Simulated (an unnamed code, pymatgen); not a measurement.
# TiSb3: calculated diffraction lines

```cif
data_sample
_cell_length_a 7.28924
_cell_length_b 7.28924
_cell_length_c 7.28924
_cell_angle_alpha 90.0000
_cell_angle_beta 90.0000
_cell_angle_gamma 90.0000
_space_group_name_H-M_alt 'P 1'
_space_group_IT_number 1
loop_
_space_group_symop_operation_xyz
  'x,y,z'
loop_
_atom_site_label
_atom_site_type_symbol
_atom_site_fract_x
_atom_site_fract_y
_atom_site_fract_z
_atom_site_occupancy
  Sb1 Sb 0.500000 0.000000 0.000000 1
  Sb2 Sb 0.250000 0.250000 0.750000 1
  Sb3 Sb 0.250000 0.750000 0.750000 1
  Sb4 Sb 0.500000 0.500000 0.500000 1
  Sb5 Sb 0.250000 0.750000 0.250000 1
  Sb6 Sb 0.250000 0.250000 0.250000 1
  Sb7 Sb 0.000000 0.000000 0.500000 1
  Sb8 Sb 0.750000 0.250000 0.250000 1
  Sb9 Sb 0.750000 0.750000 0.250000 1
  Sb10 Sb 0.000000 0.500000 0.000000 1
  Sb11 Sb 0.750000 0.750000 0.750000 1
  Sb12 Sb 0.750000 0.250000 0.750000 1
  Ti1 Ti 0.000000 0.000000 0.000000 1
  Ti2 Ti 0.000000 0.500000 0.500000 1
  Ti3 Ti 0.500000 0.000000 0.500000 1
  Ti4 Ti 0.500000 0.500000 0.000000 1
```

The structure is made up (other elements in a known structure type) and was relaxed with DFT (PBE) in that symmetry; it need not be stable.

Predict the lines for neutrons of λ = 2.41 Å, 10° to 150° (all lines), with no thermal factor.

```csv
2θ (°),d (Å),I,hkl
33.277,4.2084,75.2,111
38.613,3.6446,43.0,200
55.754,2.5771,99.5,220
66.498,2.1978,70.5,311
69.872,2.1042,22.0,222
82.790,1.8223,29.3,400
92.205,1.6723,49.2,331
95.343,1.6299,48.2,420
108.165,1.4879,100.0,422
118.406,1.4028,62.6,"511, 333"
138.504,1.2886,62.1,440
```

The strongest lines are 422 at 108.17°, 220 at 55.75° and 111 at 33.28°. Calculated with pymatgen: kinematic powder neutron diffraction, constant wavelength, bound coherent scattering lengths of natural elements, Lorentz factor 1/(sin² θ cos θ), nuclear scattering alone.

Intensity goes as |F|² × multiplicity × Lorentz factor, with F = Σ b exp(−B s²) × Σ exp 2πi(hx + ky + lz) over the elements, s = sin θ/λ (b in fm):

| hkl | s (Å⁻¹) | Sb: b·T × phase sum | Ti: b·T × phase sum | abs F | m | L | I |
| --- | --- | --- | --- | --- | --- | --- | --- |
| 422 | 0.336 | 5.57 × (12.00) | -3.44 × (4.00) | 53.1 | 24 | 2.6 | 100.0 |
| 222 | 0.238 | 5.57 × (-4.00) | -3.44 × (4.00) | 36.0 | 8 | 3.7 | 22.0 |
| 440 | 0.388 | 5.57 × (12.00) | -3.44 × (4.00) | 53.1 | 12 | 3.2 | 62.1 |

For 422, |F| is 66 % of what all atoms in phase would give; for 222 it is 45 %.

Wall times of the underlying runs (TiSb3), all on 4 threads of Intel Xeon Platinum 8488C (Sapphire Rapids), shared host:

| program | run | level | atoms | k-mesh | cutoff | wall time |
| --- | --- | --- | --- | --- | --- | --- |
| pymatgen | neutron powder pattern | – | – | – | – | 1.5 s |
| unnamed code | cell relaxation | PBE | 4 | 6×6×6 | 420 eV | 6 s |

[Logs are printed without paths, hosts, clocks, repeated set-up lines and the standing remarks that a program may print on its own settings, such as how far it seeks lower states.]

[A formula made up here can match a known compound.]
